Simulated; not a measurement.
# 3-layer 1T-CdCl2 (AA) in a perpendicular field, part 3 of 3

Wanted: the out-of-plane response of the 3-layer 1T-CdCl2 (AA). A positive field points along +c.

Plane-wave DFT, PBE-D3(BJ), built-in PAW.

So far. Step 6 (Single point, field 0.2 V/Å): The dipole is 0.169 e·Å, and the gap 3.129 eV.

## 7. Single point, field 0.3 V/Å

The input, input.yaml:

```yaml
crystal:
  lattice:
    - [3.8522667191, 0.0, 0.0]
    - [-1.9261333596, 3.3361608409, 0.0]
    - [0.0, 0.0, 32.6290722407]
  atoms:
    - { symbol: Cl, position: [0.6666666667, 0.3333333333, 0.2758276403] }
    - { symbol: Cd, position: [0.0, 0.0, 0.32037065] }
    - { symbol: Cl, position: [0.3333333333, 0.6666666667, 0.3646565309] }
    - { symbol: Cl, position: [0.6666666667, 0.3333333333, 0.4557193689] }
    - { symbol: Cd, position: [0.0, 0.0, 0.5] }
    - { symbol: Cl, position: [0.3333333333, 0.6666666667, 0.5442806311] }
    - { symbol: Cl, position: [0.6666666667, 0.3333333333, 0.6353434691] }
    - { symbol: Cd, position: [0.0, 0.0, 0.67962935] }
    - { symbol: Cl, position: [0.3333333333, 0.6666666667, 0.7241723597] }
kpoints:
  mp_grid: { grid: [12, 12, 1] }
  band_path:
    path: [[0, 0, 0], [0.5, 0, 0], [0.33333333, 0.33333333, 0], [0, 0, 0]]
    npoints: 16
hamiltonian:
  xc: pbe
  dispersion: d3bj
scf:
  occupations: { method: fermi_dirac, width: 0.02585 }
  convergence: { dr2_threshold: 1.0e-10 }
efield:
  axis: 3
  dipole_correction: true
  ramp_position: 0.9586
  ramp_width: 0.0829
  amplitude: 0.3
output:
  write_potential: true
  write_density: true
  volumetric_format: npy
```

Command:

```sh
$ dft run input.yaml --threads 4 --pin off --max-ram 8192MiB --backend cpu --events-out ev --progress --plain --runs-dir out
```

Numbers of over 12 decimals in the logs are rounded to 6 here.

The program printed:

```text
[...]
Crystal: 9 atoms, lattice volume = 419.342 Å³
Basis set: ecut = 420 eV, 8185 PW (Γ)
Bands: 62, of which v1, the nominal top of the filled ones, is band 51 counted from 1 (50 counted from 0)
Symmetry: 6 space group operations
k-points: 19 of 144 (time reversal used)
[...]
k-point 0: bands = [... 47 lower, -1.6791, -1.6463, -1.1255, -1.1255, 1.6411, 2.3652, 3.0195, 3.9923, ... 7 higher]
  k-point 1: bands = [... 47 lower, -1.7088, -1.5999, -1.2722, -1.1356, 1.8431, 2.5392, 3.1654, 4.2030, ... 7 higher]
  k-point 2: bands = [... 47 lower, -1.7486, -1.6686, -1.4761, -1.1560, 2.2831, 2.9144, 3.4990, 4.5961, ... 7 higher]
  k-point 18: bands = [... 47 lower, -2.0285, -1.9716, -1.4142, -1.3448, 3.0467, 3.6348, 4.2306, 6.1761, ... 7 higher]
[key lines of the parts left out:]
SCF converged after 11 iterations
Free energy (F): -31252.189017 eV
Fermi energy:    0.288821 eV
Dipole field:    D = 0.109172 V/Å  (p = 0.252998 e·Å, saw-weighted, corrected)
```

Wall time 56 s (4 threads of Intel Xeon at 2.50GHz (Skylake/Cascade Lake), shared host); peak memory 1.3 GiB; 3.6 min of CPU time.

The dipole is 0.253 e·Å, and the gap 2.767 eV.

## 8. Response, atoms held

This step: plane-wave DFT, PBE-D3(BJ), built-in PAW; response to a field along the normal, atoms held.

The dipoles give the slope, and the difference of two potentials shows where the field is screened.

This step gave:

```
equivalent conductor thickness p/(ε₀AE) : 11.87 Å
distance between the outer atoms        : 14.63 Å
```

Table of dipole of the cell by applied field:

```
applied field (V/Å)  dipole of the cell (e·Å)
             -0.100                   -0.0843
              0.000                   -1.3e-6
              0.100                    0.0843
              0.200                     0.169
              0.300                     0.253
```

Local field over the applied field, running mean. From the potentials at -0.1 and 0.1 V/Å; running mean over 2.8 Å. Table of local field over applied field by z:

z (Å), local field over applied field and a bar from the least value:
```
      4.5      1.000 ##############################
      5.0      0.998 ##############################
      5.5      0.994 ##############################
      6.0      0.981 #############################
      6.5      0.945 ############################
      7.0      0.862 #########################
      7.5      0.735 ####################
      8.0      0.589 ###############
      8.5      0.447 #########
      9.0      0.329 #####
      9.5      0.246 ##
     10.0      0.203 
     10.5      0.193 
     11.0      0.210 #
     11.5      0.259 ##
     12.0      0.335 #####
     12.5      0.415 ########
     13.0      0.465 ##########
     13.5      0.475 ##########
     14.0      0.447 #########
     14.5      0.379 #######
     15.0      0.297 ####
     15.5      0.231 #
     16.0      0.198 
     16.5      0.195 
     17.0      0.219 #
     17.5      0.278 ###
     18.0      0.358 ######
     18.5      0.433 #########
     19.0      0.472 ##########
     19.5      0.471 ##########
     20.0      0.432 #########
     20.5      0.357 ######
     21.0      0.277 ###
     21.5      0.219 #
     22.0      0.195 
     22.5      0.198 
     23.0      0.231 #
     23.5      0.304 ####
     24.0      0.414 ########
     24.5      0.551 #############
     25.0      0.698 ###################
     25.5      0.833 ########################
     26.0      0.928 ###########################
     26.5      0.975 #############################
     27.0      0.992 ##############################
     27.5      0.998 ##############################
     28.0      0.999 ##############################
```

The induced electron density oscillates, so the rows of the table below give means over windows of 2.9 Å about each position, cut where the curve ends. Its maxima inside the range that stand out by 2 % of the span (Å: e/Å³ per V/Å): 8.1: 0.00348, 11.0: 7.9e-4, 14.1: 0.00304, 16.8: 7.7e-4, 20.0: 0.00303, 22.8: 8.3e-4. Its minima: 9.9: -8.3e-4, 12.6: -0.00303, 15.8: -7.7e-4, 18.6: -0.00304, 21.6: -7.9e-4, 24.5: -0.00348.

Electrons, planar mean, per unit field. Table of induced electron density by z; means over each step:

```
z (Å)  induced electron density (e/Å³ per V/Å)
 5.51                                   8.3e-5
 8.41                                  0.00146
11.31                                  -6.3e-4
14.21                                   6.5e-4
17.11                                  -5.9e-4
20.01                                   6.0e-4
22.91                                  -5.4e-4
25.81                                 -0.00102
```

The smaller of the gaps on the path and on the k-mesh, counted as 0 under 0.03 eV; in a wide-gap layer a fall can come from a state in the tilted vacuum. Gap against applied field:

```
applied field (V/Å)  gap (eV)
             -0.100      3.46
              0.000      3.68
              0.100      3.46
              0.200      3.13
              0.300      2.77
```

By hand: between -0.1 and 0.1 V/Å the dipole changes by 0.1686 e·Å, a slope of 0.8430 e·Å²/V. A perfect conductor of thickness t has p = ε₀AEt, so t = 180.95 × 0.8430 / 12.852 = 11.87 Å (e/ε₀ = 180.95 V·Å, A in Å²).

The induced dipole is that of a conductor 11.87 Å thick.

## 9. Summary of results

```json
{
 "gap without field": "3.68 eV",
 "ionisation energy, upper face": "7.98 eV",
 "electron affinity, upper face": "4.30 eV",
 "equivalent conductor thickness, atoms held": "11.9 Å"
}
```

What this shows: The induced dipole equals that of a perfect conductor 11.87 Å thick, while the outer atoms lie 14.63 Å apart; an out-of-plane ε follows only once a thickness t is chosen, by 1 − 1/ε = 11.87 Å / t. The gap goes from 3.68 eV to 2.77 eV at 0.3 V/Å. In a field the lowest empty level of a wide-gap layer can be a state in the vacuum, whose place depends on the cell. With the field reversed the gap is 3.46 eV at -0.1 V/Å. Semilocal functionals give gaps that are too small, and excitons are not included. Atoms moved by up to 1.5 Å in the relaxation, so the end structure is to be read from its coordinates and not from the name. Spin-orbit coupling is left out, which matters for the bands of elements this heavy.

[Logs are printed without paths, hosts, clocks, repeated set-up lines and the standing remarks that a program may print on its own settings, such as how far it seeks lower states.]

[Hosts, paths, dates, database ids (printed as entryN), source tags and the programs' standing remarks are cut or masked in the printed files.]

[Maps of the electrostatic potential energy from the program leave out the sawtooth potential of an applied field or a dipole correction, so their vacuum need not be flat; planar profiles and work functions include it.]
